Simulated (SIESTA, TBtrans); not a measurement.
# Green-function transport: biphenyldithiolate between adatoms on two Pt(111) faces, 3 x 3 cell, first of a series, part 3 of 3

How does the conductance change along a series of junctions, the first being biphenyldithiolate between adatoms on two Pt(111) faces, 3 x 3 cell? The current runs along the third cell vector; the first and last atoms are layers of the leads.

SIESTA 5.4.2 and TBtrans 5.4.2; PBEsol, numerical atomic orbitals (SZP), PseudoDojo norm-conserving files converted to PSML; Green functions with half-infinite leads (the session's first sound run).

So far, conductance (G₀): step 4 (T(E) at 0 V, case twist 0°) 0.516; step 6 (case twist 30°) 0.317; step 8 (biphenyldithiolate between adatoms on two Pt(111) faces, 3 x 3 …) 0.116.

## Step 9: The junction at zero bias, case twist 85°

This step: PBEsol, numerical atomic orbitals (SZP), PseudoDojo norm-conserving files converted to PSML; periodic run of the junction (SIESTA 5.4.2).

System of this step: biphenyldithiolate between adatoms on two Pt(111) faces, 3 x 3 cell. The cell holds 96 atoms: 74 Pt, 2 S, 12 C and 8 H. Its edges and angles: a = 8.422 Å, b = 8.422 Å, c = 34.015 Å, α = 90.0°, β = 90.0°, γ = 60.0°. Regions: left electrode layer, 27 atoms (27 Pt); scattering region, 42 atoms (20 Pt, 2 S, 12 C and 8 H); right electrode layer, 27 atoms (27 Pt). The structure's axis is c.

Changed here: twist 85°.

DEV.fdf

```
SystemLabel DEV
NumberOfAtoms 96
NumberOfSpecies 4
%block ChemicalSpeciesLabel
  1 78 Pt
  2 16 S
  3 6 C
  4 1 H
%endblock ChemicalSpeciesLabel
LatticeConstant 1.0 Ang
%block LatticeVectors
  8.421642 0.000000 0.000000
  4.210821 7.293356 0.000000
  0.000000 0.000000 34.015370
%endblock LatticeVectors
AtomicCoordinatesFormat Ang
%block AtomicCoordinatesAndAtomicSpecies
  0.000000 0.000000 1.146040 1
  1.403607 2.431119 1.146040 1
  2.807214 4.862237 1.146040 1
  2.807214 0.000000 1.146040 1
  4.210821 2.431119 1.146040 1
  5.614428 4.862237 1.146040 1
  5.614428 0.000000 1.146040 1
  7.018035 2.431119 1.146040 1
  8.421642 4.862237 1.146040 1
  1.403607 0.810373 3.438121 1
  2.807214 3.241491 3.438121 1
  4.210821 5.672610 3.438121 1
  4.210821 0.810373 3.438121 1
  5.614428 3.241491 3.438121 1
  7.018035 5.672610 3.438121 1
  7.018035 0.810373 3.438121 1
  8.421642 3.241491 3.438121 1
  9.825249 5.672610 3.438121 1
  2.807214 1.620746 5.730201 1
  4.210821 4.051864 5.730201 1
  5.614428 6.482983 5.730201 1
  5.614428 1.620746 5.730201 1
  7.018035 4.051864 5.730201 1
  8.421642 6.482983 5.730201 1
  8.421642 1.620746 5.730201 1
  9.825249 4.051864 5.730201 1
  11.228856 6.482983 5.730201 1
  4.210821 2.431119 7.793074 1
  4.777267 0.874918 9.460334 2
  4.953139 1.153912 11.207760 3
[... 60 atom lines left out ...]
  5.614428 1.620746 32.869330 1
  7.018035 4.051864 32.869330 1
  8.421642 6.482983 32.869330 1
  8.421642 1.620746 32.869330 1
  9.825249 4.051864 32.869330 1
  11.228856 6.482983 32.869330 1
%endblock AtomicCoordinatesAndAtomicSpecies
XC.Functional GGA
XC.Authors PBEsol
PAO.BasisSize SZP
PAO.EnergyShift 0.01 Ry
PAO.SplitNorm 0.15
Mesh.Cutoff 300 Ry
ElectronicTemperature 300 K
Spin non-polarized
MaxSCFIterations 200
SCF.MustConverge true
SCF.DM.Tolerance 0.0001
SCF.H.Tolerance 0.001 eV
SCF.Mixer.Method Pulay
SCF.Mixer.Weight 0.05
SCF.Mixer.History 10
WriteMullikenPop 1
%block kgrid.MonkhorstPack
  4 0 0 0.0
  0 4 0 0.0
  0 0 2 0.0
%endblock kgrid.MonkhorstPack
%block TS.Elecs
  Left
  Right
%endblock TS.Elecs
%block TS.Elec.Left
  HS ELEC.TSHS
  chemical-potential Left
  semi-inf-direction -A3
  electrode-position 1
  bulk false
  Eta 0.0001 eV
  Out-of-core true
  tbt.Out-of-core false
%endblock TS.Elec.Left
%block TS.Elec.Right
  HS ELEC.TSHS
  chemical-potential Right
  semi-inf-direction +A3
  electrode-position end -1
  bulk false
  Eta 0.0001 eV
  Out-of-core true
  tbt.Out-of-core false
%endblock TS.Elec.Right
%block TS.ChemPots
  Left
  Right
%endblock TS.ChemPots
%block TS.ChemPot.Left
  mu V/2
  contour.eq
    begin
      C-Left
      T-Left
    end
%endblock TS.ChemPot.Left
%block TS.Contour.C-Left
  part circle
  from -120.0 eV + V/2 to -10 kT + V/2
  points 40
  method g-legendre
%endblock TS.Contour.C-Left
%block TS.Contour.T-Left
  part tail
  from prev to inf
  points 10
  method g-fermi
%endblock TS.Contour.T-Left
%block TS.ChemPot.Right
  mu -V/2
  contour.eq
    begin
      C-Right
      T-Right
    end
%endblock TS.ChemPot.Right
%block TS.Contour.C-Right
  part circle
  from -120.0 eV - V/2 to -10 kT - V/2
  points 40
  method g-legendre
%endblock TS.Contour.C-Right
%block TS.Contour.T-Right
  part tail
  from prev to inf
  points 10
  method g-fermi
%endblock TS.Contour.T-Right
TS.Elecs.Neglect.Principal true
TS.Contours.Eq.Pole 2.5 eV
%block TS.Contours.nEq
  neq
%endblock TS.Contours.nEq
%block TS.Contour.nEq.neq
  part line
  from -|V|/2 - 5 kT to |V|/2 + 5 kT
  delta 0.02 eV
  method mid-rule
%endblock TS.Contour.nEq.neq
SaveElectrostaticPotential true
DM.UseSaveDM true
SolutionMethod diagon
TS.HS.Save true
```

Atom lines that are left out differ too.

Run with:

```sh
$ OMP_NUM_THREADS=1 mpirun -n 4 siesta DEV.fdf > s3.scf0.out
```

The log of the run:

```text
[...]
initatomlists: Number of atoms, orbitals, and projectors:     96  1120  2540
siesta: k-grid: Number of k-points = 23
Attempting to read DM from file... Failed...
InitMesh: MESH = 80 x 80 x 360 = 2304000
[...]
iscf     Eharris(eV)        E_KS(eV)     FreeEng(eV)     dDmax    Ef(eV) dHmax(eV)
[...]
scf:   37  -265438.355306  -265438.355307  -265438.706542  0.000025 -3.743381  0.001529
   scf:   38  -265438.355309  -265438.355308  -265438.706543  0.000009 -3.743398  0.001517
   scf:   39  -265438.355314  -265438.355311  -265438.706543  0.000021 -3.743415  0.001146
   scf:   40  -265438.355318  -265438.355315  -265438.706543  0.000025 -3.743481  0.000683
[...]
SCF Convergence by DM+H criterion
max |DM_out - DM_in|         :     0.0000246102
max |H_out - H_in|      (eV) :     0.0006830007
SCF cycle converged after 40 iterations
siesta:         Total = -265438.355315
siesta:         Fermi =      -3.743481
dhscf: Vacuum level (max, mean) =    2.127149    1.691871 eV
Job completed
```

Elapsed: 25 min, on 4 MPI ranks of Arm Neoverse V2, shared host; peak memory 1.6 GiB.

The largest force on an atom between the electrode layers is 2.6 eV/Å, so this geometry lies well off its minimum at this level.

## Step 10: T(E) at 0 V, case twist 85°

This step: PBEsol, numerical atomic orbitals (SZP), PseudoDojo norm-conserving files converted to PSML; Hamiltonian of the periodic cell between leads' self-energies (TBtrans 5.4.2).

TBT.fdf

```
TS.Voltage 0 eV
TBT.HS DEV.TSHS
%block TBT.k
  4 0 0 0.0
  0 4 0 0.0
  0 0 1 0.0
%endblock TBT.k
%block TBT.Contour.line
  from -1.02 eV to 1.02 eV
  delta 0.04 eV
  method mid-rule
%endblock TBT.Contour.line
TBT.T.Bulk true
TBT.DOS.Gf true
TBT.T.Eig 3
TBT.Elecs.Eta 0.0001 eV
%include DEV.fdf
```

Run with:

```sh
$ OMP_NUM_THREADS=1 mpirun -n 4 tbtrans TBT.fdf > s3.tbt0.out
```

The log of the run:

```text
[set-up: chosen lines alone; mixer, timer, moment and ruler lines and repeats of a warning are left out throughout]
                           *  WELCOME TO TBtrans  *
reinit: Reading from file TBT.fdf
reinit: System Label: DEV
tbt: Number of transport k-points = 10
tbt: Electronic temperature (reference)             =  300.0000 K
tbt: No applied bias
tbt:           >> Electrodes <<
tbt: >> Left
tbt:   Chemical shift                               =    0.000000 eV
tbt:   Electronic temperature                       =  300.000000 K
[...]
tbt:   Electronic temperature                       =  300.000000 K
tbt:   Electrode self-energy imaginary Eta          =  0.1000E-03 eV
ts:              >> TBtrans contour <<
 Left principal cell is perfect!
 Right principal cell is perfect!
Region (42): [A]-device
  [ 28 -- 69 ]
  [ 1 -- 27 ]
  [ 28 -- 34 ]
  [ 70 -- 96 ]
  [ 51 -- 69 ]
Region (4): [TRI] device region
tbt: [memory] sum of electrode and sparse: 33.563 MB
tbt: Estimated file size of DEV.TBT.nc: 2.203 MB
[...]
Currents (ensure entire Fermi function window):
Left -> Right, V [V] / I [A]:  0.00000     V /  0.00000     A
Left -> Right, V [V] / P [W]:  0.00000     V /  0.00000     W
```

Elapsed: 8.8 min, on 4 MPI ranks; peak memory 0.43 GiB.

One spin. The transmission by energy, zero at the Fermi level:

energy (eV), transmission and a bar:
```
   -1.000     0.0061 ####
   -0.960     0.0056 ###
   -0.880     0.0045 ###
   -0.840     0.0048 ###
   -0.800     0.0129 ########
   -0.720     0.0050 ###
   -0.680     0.0052 ###
   -0.640     0.0061 ####
   -0.560     0.0070 ####
   -0.520     0.0086 #####
   -0.440     0.0103 ######
   -0.400     0.0115 #######
   -0.360     0.0144 #########
   -0.280     0.0261 ################
   -0.240     0.0333 #####################
   -0.200     0.0414 ##########################
   -0.160     0.0476 ##############################
   -0.120     0.0434 ###########################
   -0.080     0.0433 ###########################
   -0.040     0.0264 #################
    0.000     0.0232 ###############
    0.040     0.0198 ############
    0.080     0.0165 ##########
    0.120     0.0119 #######
    0.200     0.0069 ####
    0.240     0.0066 ####
    0.280     0.0041 ##
    0.360     0.0018 #
    0.400     0.0014 #
    0.440     0.0009 
    0.520     0.0008 
    0.560     0.0007 
    0.640     0.0004 
    0.680     0.0003 
    0.720     0.0003 
    0.800     0.0002 
    0.840     0.0002 
    0.880     0.0002 
    0.960     0.0001 
    1.000     0.0001
```

The conductance is 0.0242 G0, 0.047 times that of the case twist 0°. The largest eigenchannels at the Fermi level pass 0.023 and 7.0e-4 (means over the transverse mesh). The thermopower is positive, since T(E) falls through the Fermi level. By hand: Mott's formula S = −(π²k²T/3e) d ln T/dE has the factor 7.33 µV/K × eV at 300 K; T(−0.05 eV) = 0.03059 and T(+0.05 eV) = 0.01895 give a slope of -4.79 per eV and S ≈ 35.1 µV/K, against 38.2 from the full integral.

## Step 11: Side by side

The series side by side:

```
     case  conductance (G₀)
 twist 0°            0.5158
twist 30°            0.3171
twist 60°            0.1165
twist 85°           0.02420
```

The runs together. Transmission against energy, zero at the Fermi level:

| energy (eV) | twist 0° | twist 30° | twist 60° | twist 85° |
| --- | --- | --- | --- | --- |
| -1.000 | 0.215 | 0.219 | 0.107 | 0.00606 |
| -0.920 | 0.239 | 0.232 | 0.103 | 0.00455 |
| -0.840 | 0.256 | 0.260 | 0.119 | 0.00475 |
| -0.760 | 0.393 | 0.422 | 0.210 | 0.00781 |
| -0.680 | 0.410 | 0.568 | 0.306 | 0.00516 |
| -0.640 | 0.450 | 0.611 | 0.339 | 0.00614 |
| -0.600 | 0.427 | 0.542 | 0.289 | 0.00639 |
| -0.520 | 0.442 | 0.456 | 0.263 | 0.00859 |
| -0.440 | 0.393 | 0.360 | 0.190 | 0.0103 |
| -0.360 | 0.425 | 0.384 | 0.210 | 0.0144 |
| -0.280 | 0.546 | 0.439 | 0.210 | 0.0261 |
| -0.200 | 0.638 | 0.407 | 0.164 | 0.0414 |
| -0.120 | 0.658 | 0.349 | 0.122 | 0.0434 |
| -0.040 | 0.556 | 0.314 | 0.110 | 0.0264 |
| 0.000 | 0.504 | 0.315 | 0.116 | 0.0232 |
| 0.040 | 0.480 | 0.313 | 0.117 | 0.0198 |
| 0.120 | 0.382 | 0.296 | 0.121 | 0.0119 |
| 0.200 | 0.288 | 0.263 | 0.113 | 0.00689 |
| 0.280 | 0.222 | 0.241 | 0.111 | 0.00405 |
| 0.360 | 0.0968 | 0.106 | 0.0433 | 0.00183 |
| 0.440 | 0.0418 | 0.0394 | 0.0144 | 8.8e-4 |
| 0.520 | 0.0332 | 0.0309 | 0.0119 | 7.6e-4 |
| 0.600 | 0.0202 | 0.0178 | 0.00673 | 5.6e-4 |
| 0.680 | 0.0129 | 0.0111 | 0.00392 | 3.2e-4 |
| 0.760 | 0.00943 | 0.00816 | 0.00286 | 2.2e-4 |
| 0.840 | 0.00777 | 0.00669 | 0.00234 | 1.7e-4 |
| 0.920 | 0.00685 | 0.00584 | 0.00203 | 1.4e-4 |
| 1.000 | 0.00635 | 0.00534 | 0.00183 | 1.2e-4 |

## Step 12: The series

This step: conductance over a series of junctions (SIESTA post-processed).

The members are gathered to read the trend.

Conductance against twist:

```
twist (degrees)  conductance (G0 = 2e²/h, a cell)
            0.0                             0.516
           30.0                             0.317
           60.0                             0.116
           85.0                            0.0242
```

## Step 13: Summary of results

```yaml
conductance_twist_0: 0.516 G₀
conductance_twist_85: 0.0242 G₀
```

The conductance goes from 0.516 to 0.0242 G0 as the twist goes from 0 to 85 degrees, falling at every step. The geometry stands as built, unrelaxed; at zero bias the first case bears forces up to 2.6 eV/Å on atoms away from the electrode layers. Semilocal functionals misplace molecular levels, as a rule towards the Fermi level. The lower face lies in the electrode layer itself, so the junction's own Hamiltonian is kept there and the leads enter by their self-energies alone. The transverse mesh and the energy step were not refined, so the conductance is not shown to be converged. Spin-orbit coupling is left out. Of the session's 16 records, 6 are not shown: repeated electrode runs and relaxations, cycles of the same form as earlier ones, some side tests of settings, or summaries that rest on unsound runs.

[Logs are printed without paths, hosts, clocks, repeated set-up lines and the standing remarks that a program may print on its own settings, such as how far it seeks lower states.]

[Hosts, paths, dates, database ids (printed as entryN), source tags and the programs' standing remarks are cut or masked in the printed files.]

[The hand estimate by Mott's formula is printed only where it lies within 25 % of the full integral.]
